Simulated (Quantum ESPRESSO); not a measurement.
Below: the vibrational modes at Γ of CdGe, space group Pm-3m.

Method: DFT LDA, scalar-relativistic, plane waves, GBRV ultrasoft pseudopotentials (Quantum ESPRESSO 7.5). Run with cutoff 45 Ry, 12×12×12 k-mesh, Marzari-Vanderbilt occupations, smearing width 0.02 Ry, acoustic sum rule “simple”.

The structure was built from a prototype and need not be the compound's stable phase.

Unit eigenvectors of the mass-weighted matrix after the sum rule; no LO-TO term. Modes at Γ, with each element's share of the kinetic energy:

```tsv
mode	frequency (cm⁻¹)	symmetry	Cd %	Ge %
1	0.0	acoustic	61	39
2	0.0	acoustic	61	39
3	0.0	acoustic	61	39
4	105.6	T1u	39	61
5	105.6	T1u	39	61
6	105.6	T1u	39	61
```

Displacements in mode 5 (105.6 cm⁻¹), the largest set to 1:
```
Cd1  0.00  0.00 -0.65
Ge2  0.00  0.00  1.00
```

Read off the main features.

The highest mode in this list at Γ, 105.6 cm⁻¹, has its largest share on Ge (61 % of the kinetic energy). 2 atoms give 6 modes, of which three are translations at zero and 3 are optical. In the optical mode the centre of mass rests, so Ge takes the share M(Cd)/(M(Ge) + M(Cd)) = 61 % of the kinetic energy.

Wall times in the study that this comes from, which may hold more runs than are used here (LDA, CdGe, 2 atoms, k-mesh 12×12×12, cutoff 45 Ry), on shared hosts:

| program | run | hardware | wall time |
| --- | --- | --- | --- |
| Quantum ESPRESSO's pw.x | SCF | 4 MPI ranks of Arm Neoverse V1 | 10 s |
| Quantum ESPRESSO's ph.x | phonons by linear response | 4 MPI ranks of Arm Neoverse V1 | 2.3 min |
| Quantum ESPRESSO's dynmat.x | zone-centre modes, IR and Raman | 1 thread of Arm Neoverse V1 | 0.45 s |

Each time is that of one step. Some steps read the files of earlier runs, which need not all be listed here.

[Host names and launcher messages were left out of these logs when they were recorded.]

[Logs are printed without paths, hosts, clocks, repeated set-up lines and the standing remarks that a program may print on its own settings, such as how far it seeks lower states.]

[Hosts, paths, dates, database ids (printed as entryN), source tags and the programs' standing remarks are cut or masked in the printed files.]
